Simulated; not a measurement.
# Interface layers in Pt/BeO/Re, part 2 of 7

The clean Pt/BeO/Re junction against two with a changed interface. The lower electrode is Pt fcc(111), the upper one Re hcp(0001); the barrier is BeO zinc blende(111) (whole bilayers). In the first transport cell, after relaxation, the nearest pair of electrode and barrier is Pt–O at 2.20 Å, along the normal, at the lower face and Re–Be at 2.92 Å, at a slant, at the upper one. Added layers are forced onto the same net, whatever their own spacing. All share a net of side 2.754 Å, which strains the lower electrode by -1.9 %, the upper one by -0.6 % and the barrier by +2.0 %, against typed lattice constants near PBE's. The first steps treat the bulk electrodes alone.

PBE DFT, plane waves, PAW files (the session's first sound run).

So far: Starting point; Layer spacing of the electrode, 3 atoms, electrode Pt fcc(111); The strained electrode, 2 atoms, electrode Re hcp(0001).

## Step 4: Relaxation, 16 atoms

System of this step: Pt/BeO/Re. The cell holds 16 atoms: 4 Pt, 4 O, 4 Be and 4 Re. Its edges and angles: a = 2.754 Å, b = 2.754 Å, c = 40.809 Å, α = 90.0°, β = 90.0°, γ = 120.0°. Vacuum lies along c.

Tunnelling depends exponentially on distance, so the interfaces are relaxed first. A short slab in vacuum serves: only the barrier and the layers next to it are taken over, and later cells can add or drop layers in the barrier's middle. The dipole correction removes the field that unlike faces would set up across the vacuum.

Contents of input.yaml:

```yaml
crystal:
  lattice:
    - [2.754, 0.0, 0.0]
    - [-1.377, 2.385033962, 0.0]
    - [0.0, 0.0, 40.8093368638]
  atoms:
    - { symbol: Pt, position: [0.0, 0.0, 0.1960335701] }
    - { symbol: Pt, position: [0.33333333, 0.66666667, 0.25294444] }
    - { symbol: Pt, position: [0.66666667, 0.33333333, 0.3098553098] }
    - { symbol: Pt, position: [0.0, 0.0, 0.3667661796] }
    - { symbol: O, position: [0.0, 0.0, 0.4174898659] }
    - { symbol: Be, position: [0.33333333, 0.66666667, 0.4308156799] }
    - { symbol: O, position: [0.33333333, 0.66666667, 0.4707931221] }
    - { symbol: Be, position: [0.66666667, 0.33333333, 0.4841189362] }
    - { symbol: O, position: [0.66666667, 0.33333333, 0.5240963783] }
    - { symbol: Be, position: [0.0, 0.0, 0.5374221924] }
    - { symbol: O, position: [0.0, 0.0, 0.5773996346] }
    - { symbol: Be, position: [0.33333333, 0.66666667, 0.5907254486] }
    - { symbol: Re, position: [0.66666667, 0.33333333, 0.6386324245] }
    - { symbol: Re, position: [0.33333333, 0.66666667, 0.6937437596] }
    - { symbol: Re, position: [0.66666667, 0.33333333, 0.7488550948] }
    - { symbol: Re, position: [0.33333333, 0.66666667, 0.8039664299] }
kpoints:
  mp_grid: { grid: [12, 12, 1] }
scf:
  occupations: { method: fermi_dirac, width: 0.1 }
  max_iter: 150
hamiltonian:
  xc: pbe
efield:
  axis: 3
  dipole_correction: true
relax:
  f_tol: 0.04
  max_steps: 60
output:
  forces: true
```

The run is started by

```console
$ dft run input.yaml --threads 4 --pin off --max-ram 10240MiB --backend cpu --events-out ev --progress --plain --runs-dir out
```

Numbers of over 12 decimals in the logs are rounded to 6 here.

Output:

```text
[...]
Crystal: 16 atoms, lattice volume = 268.051 Å³
Basis set: ecut = 420 eV, 5231 PW (Γ), exchange–correlation on 40×40×576 points (8 copies of the dense FFT grid, shifted against one another)
Bands: 99, of which v1, the nominal top of the filled ones, is band 82 counted from 1 (81 counted from 0)
Symmetry: 6 space group operations
[...]
k-points: 19 of 144 (time reversal used)
[...]
SCF iter   1: F=—  HF=-96212.735437 eV  |F-HF|=—  |Δ(HF+E_count)|=         —  Δρ=1.95e-2  dr2=6.12e1  ethr=1.77e-3  p=-0.019 e·Å  D=-1.29e-2 V/Å  ΔV_dip=0.53 eV  dr2_dipole=9.29e1  V_vac-E_F(+/−)=5.48/4.94 eV  ⟨swp⟩=7.2  Hψ=8056  notcnv=0  defer=33
efield: sawtooth ramp at fractional position 0.9500 (placed from the atoms, in the widest stretch of the axis that holds none; the zero of the levels goes with the place), width 0.1000; the density the first Hamiltonian is built on has a dipole p = -0.019 e·Å; the dipole correction subtracts the counter field D = -1.29e-2 V/Å, which shifts the + side's vacuum level by +0.53 eV against the − side's; the planar-averaged density in the ramp window peaks in size at 1.2e-4 e/Å³
[...]
SCF iter   2: F=—  HF=-96212.431379 eV  |F-HF|=—  |Δ(HF+E_count)|=   3.04e-1  Δρ=6.93e-3  dr2=1.13e0  ethr=1.77e-3  p=0.035 e·Å  D=2.35e-2 V/Å  ΔV_dip=-0.96 eV  dr2_dipole=1.07e0  V_vac-E_F(+/−)=5.07/6.03 eV  ⟨swp⟩=2.2  Hψ=2310  notcnv=0  defer=65
[...]
SCF iter   7: F=-96212.407000 eV  HF=-96212.407023 eV  |F-HF|=2.30e-5  |Δ(HF+E_count)|=   3.66e-6  Δρ=3.96e-5  dr2=2.32e-5  ethr=2.44e-8  p=0.025 e·Å  D=1.66e-2 V/Å  ΔV_dip=-0.68 eV  dr2_dipole=3.38e-6  V_vac-E_F(+/−)=5.10/5.77 eV  ⟨swp⟩=5.0  Hψ=6736  notcnv=0
SCF 1 converged in 7 iterations: F = -96212.407000 eV  dr2 = 2.32e-5
[...]
relax step   1: F+E_penalty+E_count = -96212.40699972 eV  Δ(F+E_penalty+E_count) = +0.000e0 eV  max|allowed force component| = 3.493e0 eV/Å  Δτ_max = 0.0000 Å  (7 SCF iters, dr2 threshold 4.00e-5 eV, accepted)
[...]
SCF iter   1: F=—  HF=-96213.124834 eV  |F-HF|=—  |Δ(HF+E_count)|=         —  Δρ=1.29e-2  dr2=8.31e0  ethr=3.10e-3  p=0.025 e·Å  D=1.66e-2 V/Å  ΔV_dip=-0.68 eV  dr2_dipole=8.71e0  V_vac-E_F(+/−)=5.15/5.82 eV  ⟨swp⟩=4.7  Hψ=4941  notcnv=0  defer=38
efield: sawtooth ramp at fractional position 0.9500 (handed on by an earlier solve), width 0.1000; the density the first Hamiltonian is built on has a dipole p = 0.025 e·Å; the dipole correction subtracts the counter field D = 1.66e-2 V/Å, which shifts the + side's vacuum level by -0.68 eV against the − side's; the planar-averaged density in the ramp window peaks in size at 6.5e-6 e/Å³
[...]
SCF iter   2: F=—  HF=-96213.186473 eV  |F-HF|=—  |Δ(HF+E_count)|=   6.16e-2  Δρ=1.21e-2  dr2=2.55e0  ethr=3.10e-3  p=0.030 e·Å  D=2.05e-2 V/Å  ΔV_dip=-0.84 eV  dr2_dipole=1.33e0  V_vac-E_F(+/−)=4.91/5.75 eV  ⟨swp⟩=2.3  Hψ=3158  notcnv=0  defer=62
[...]
SCF iter   7: F=-96212.907351 eV  HF=-96212.907374 eV  |F-HF|=2.28e-5  |Δ(HF+E_count)|=   3.24e-6  Δρ=3.69e-5  dr2=2.48e-5  ethr=6.10e-8  p=0.028 e·Å  D=1.90e-2 V/Å  ΔV_dip=-0.78 eV  dr2_dipole=1.83e-7  V_vac-E_F(+/−)=5.00/5.78 eV  ⟨swp⟩=3.1  Hψ=6502  notcnv=0
SCF 2 converged in 7 iterations: F = -96212.907351 eV  dr2 = 2.48e-5
relax step   2: F+E_penalty+E_count = -96212.90735124 eV  Δ(F+E_penalty+E_count) = -5.004e-1 eV  max|allowed force component| = 1.621e0 eV/Å  Δτ_max = 0.1949 Å  (7 SCF iters, dr2 threshold 1.00e-4 eV, accepted)
SCF iter   1: F=—  HF=-96213.260944 eV  |F-HF|=—  |Δ(HF+E_count)|=         —  Δρ=1.85e-2  dr2=5.39e0  ethr=3.10e-3  p=0.028 e·Å  D=1.90e-2 V/Å  ΔV_dip=-0.78 eV  dr2_dipole=2.68e-3  V_vac-E_F(+/−)=5.01/5.78 eV  ⟨swp⟩=5.6  Hψ=5384  notcnv=0  defer=47
[...]
SCF iter   6: F=-96213.097207 eV  HF=-96213.097289 eV  |F-HF|=8.18e-5  |Δ(HF+E_count)|=   1.56e-5  Δρ=9.19e-5  dr2=9.02e-5  ethr=6.10e-8  p=0.029 e·Å  D=1.98e-2 V/Å  ΔV_dip=-0.81 eV  dr2_dipole=5.92e-6  V_vac-E_F(+/−)=4.98/5.79 eV  ⟨swp⟩=3.8  Hψ=7823  notcnv=0
WARN: efield: at this solve's end the planar-averaged density reaches 1.19e-5 e/Å³ inside the ramp window [0.9255, 0.0745] (bound 1e-5 e/Å³), and -5.21e-6 e/Å³ on another of its planes; the window's nearer edge stands 4.82 Å from this solve's nearest atom along the axis. Its work functions, free energy, forces, stress, dipole, levels and responses can be off, and this figure does not tell by how much. A short vacuum, a low `basis.ecutwfc` or `basis.ecutrho_ratio` and negative occupations (`scf.occupations.method`) can put density there. See the manual's quickstart, § The vacuum guard
SCF 3 converged in 6 iterations: F = -96213.097207 eV  dr2 = 9.02e-5
[...]
relax step   3: F+E_penalty+E_count = -96213.09720717 eV  Δ(F+E_penalty+E_count) = -1.899e-1 eV  max|allowed force component| = 4.521e-1 eV/Å  Δτ_max = 0.1906 Å  (6 SCF iters, dr2 threshold 1.00e-4 eV, accepted)
[...]
relax step   4: F+E_penalty+E_count = -96213.12647602 eV  Δ(F+E_penalty+E_count) = -2.927e-2 eV  max|allowed force component| = 5.742e-1 eV/Å  Δτ_max = 0.2000 Å  (7 SCF iters, dr2 threshold 1.59e-5 eV, accepted)
[...]
relax step   5: F+E_penalty+E_count = -96213.15849420 eV  Δ(F+E_penalty+E_count) = -3.202e-2 eV  max|allowed force component| = 2.516e-1 eV/Å  Δτ_max = 0.1143 Å  (7 SCF iters, dr2 threshold 2.56e-5 eV, accepted)
[...]
relax step   6: F+E_penalty+E_count = -96213.16531639 eV  Δ(F+E_penalty+E_count) = -6.822e-3 eV  max|allowed force component| = 8.029e-2 eV/Å  Δτ_max = 0.0309 Å  (6 SCF iters, dr2 threshold 1.21e-5 eV, accepted)
[...]
relax step   7: F+E_penalty+E_count = -96213.16566717 eV  Δ(F+E_penalty+E_count) = -3.508e-4 eV  max|allowed force component| = 5.088e-2 eV/Å  Δτ_max = 0.0097 Å  (7 SCF iters, accepted)
SCF iter   1: F=—  HF=-96213.165411 eV  |F-HF|=—  |Δ(HF+E_count)|=         —  Δρ=3.33e-4  dr2=1.40e-3  ethr=5.13e-6  p=0.029 e·Å  D=1.99e-2 V/Å  ΔV_dip=-0.81 eV  dr2_dipole=2.91e-4  V_vac-E_F(+/−)=4.98/5.79 eV  ⟨swp⟩=2.1  Hψ=3295  notcnv=0  defer=72
[...]
SCF iter   7: F=-96213.165809 eV  HF=-96213.165809 eV  |F-HF|=6.26e-10  |Δ(HF+E_count)|=   1.18e-7  Δρ=1.41e-6  dr2=2.53e-8  ethr=6.10e-11  p=0.029 e·Å  D=1.98e-2 V/Å  ΔV_dip=-0.81 eV  dr2_dipole=4.69e-10  V_vac-E_F(+/−)=4.98/5.79 eV  ⟨swp⟩=4.0  Hψ=5355  notcnv=0
[...]
SCF 8 converged in 7 iterations: F = -96213.165809 eV  dr2 = 2.53e-8
relax step   8: F+E_penalty+E_count = -96213.16580868 eV  Δ(F+E_penalty+E_count) = -1.415e-4 eV  max|allowed force component| = 7.385e-3 eV/Å  Δτ_max = 0.0034 Å  (7 SCF iters, accepted)
SCF converged after 7 iterations
Free energy (F): -96213.165809 eV
[...]
Internal energy: -96212.870002 eV  (E = F + TS)
E sigma→0 (E₀):  -96213.017905 eV
Entropy (-TS):   -0.295807 eV (-18.488 meV/atom)
Fermi energy:    10.510669 eV
Dipole field:    D = 0.019823 V/Å  (p = 0.029365 e·Å, saw-weighted, corrected)
Work function:   Φ+ = 4.9780 eV   Φ− = 5.7873 eV
Levels:          The Fermi level and band energies are counted from a zero that moves with the ramp; work functions are not
Vacuum region:   at the solve's end the planar-averaged density reaches 2.45e-5 e/Å³ inside the ramp window [0.9255, 0.0745] (bound 1e-5 e/Å³); by the running means of the window's planes the mean density over a ramp is at most 2.02e-5 e/Å³, which is held to the bound (the quickstart, § The vacuum guard, A window that rings)
[...]
--- Forces (eV/Å), atoms counted from 1 ---
  atom   1  Pt     0.00000000     0.00000000    -0.00056058
  atom   2  Pt     0.00000000     0.00000000     0.00047005
  atom   3  Pt    -0.00000000    -0.00000000    -0.00022172
  atom   4  Pt    -0.00000000    -0.00000000     0.00053221
  atom   5  O      0.00000000     0.00000000     0.00037243
  atom   6  Be     0.00000000     0.00000000    -0.00261149
  atom   7  O      0.00000000     0.00000000     0.00000582
  atom   8  Be     0.00000000     0.00000000    -0.00293422
  atom   9  O      0.00000000     0.00000000     0.00216649
  atom  10  Be     0.00000000     0.00000000    -0.00189343
  atom  11  O      0.00000000     0.00000000     0.00738175
  atom  12  Be     0.00000000     0.00000000     0.00033653
  atom  13  Re    -0.00000000    -0.00000000    -0.00426237
  atom  14  Re     0.00000000     0.00000000     0.00410705
  atom  15  Re    -0.00000000    -0.00000000    -0.00323554
  atom  16  Re     0.00000000     0.00000000     0.00028790
  max |Σ_I F_I| component: 5.91e-5 eV/Å
--- Relaxed structure (8 steps of the walk, 8 accepted, 0 SCFs on fresh bases) ---
  F+E_penalty+E_count = -96213.16580868 eV   max|allowed force component| = 7.385e-3 eV/Å
  atoms:
    - { symbol: Pt, position: [-3.1757932187043884e-17, -2.153948316866184e-17, 0.189383] }
    - { symbol: Pt, position: [0.333333, 0.666667, 0.247291] }
    - { symbol: Pt, position: [0.666667, 0.333333, 0.304631] }
[...]
- { symbol: O, position: [-2.327582459124525e-17, -2.1539483168661804e-17, 0.415995] }
    - { symbol: Be, position: [0.333333, 0.666667, 0.427054] }
    - { symbol: O, position: [0.333333, 0.666667, 0.468806] }
    - { symbol: Be, position: [0.666667, 0.333333, 0.481258] }
    - { symbol: O, position: [0.666667, 0.333333, 0.522687] }
    - { symbol: Be, position: [-2.4599544777191344e-17, -2.1539483168661804e-17, 0.535123] }
    - { symbol: O, position: [-2.1986586175056746e-17, -2.1539483168661807e-17, 0.576689] }
    - { symbol: Be, position: [0.333333, 0.666667, 0.589870] }
    - { symbol: Re, position: [0.666667, 0.333333, 0.649845] }
    - { symbol: Re, position: [0.333333, 0.666667, 0.701861] }
    - { symbol: Re, position: [0.666667, 0.333333, 0.759722] }
    - { symbol: Re, position: [0.333333, 0.666667, 0.811403] }
```

The job ended after 88 s (4 threads of Arm Neoverse V1, shared host; peak memory 1.1 GiB).

This run has no spin polarisation, although Re can carry a moment.

The steps of the relaxation:

| step | energy less that of the first step (eV) | largest force component (eV/Å) |
| --- | --- | --- |
| 1 | 0.0000 | 3.4933 |
| 2 | -0.5004 | 1.6215 |
| 3 | -0.6902 | 0.4521 |
| 4 | -0.7195 | 0.5742 |
| 5 | -0.7515 | 0.2516 |
| 6 | -0.7583 | 0.0803 |
| 7 | -0.7587 | 0.0509 |
| 8 | -0.7588 | 0.0074 |

The run keeps the 6 symmetry operations that it works with, so distortions that break them were not tested.

The atoms that moved most (Å):

| atom | dx | dy | dz | length |
| --- | --- | --- | --- | --- |
| Re13 | 0.000 | 0.000 | 0.458 | 0.458 |
| Re15 | 0.000 | 0.000 | 0.443 | 0.443 |
| Re14 | 0.000 | 0.000 | 0.331 | 0.331 |
| Re16 | 0.000 | 0.000 | 0.303 | 0.303 |
| Pt1 | 0.000 | 0.000 | -0.271 | 0.271 |
| Pt2 | 0.000 | 0.000 | -0.231 | 0.231 |
| Pt3 | 0.000 | 0.000 | -0.213 | 0.213 |
| Pt4 | 0.000 | 0.000 | -0.193 | 0.193 |

This step gave:

```yaml
free_energy: -96213.1658 eV
fermi_energy: 10.51 eV
```

The largest force component on a free atom ends at 0.0074 eV/Å. At one or more of this run's solves the program warned of density in the dipole ramp over its bound, where dipole, forces and levels can be off.

(Part 2 of 7 ends here.)

[Logs are printed without paths, hosts, clocks, repeated set-up lines and the standing remarks that a program may print on its own settings, such as how far it seeks lower states.]

[Hosts, paths, dates, database ids (printed as entryN), source tags and the programs' standing remarks are cut or masked in the printed files.]
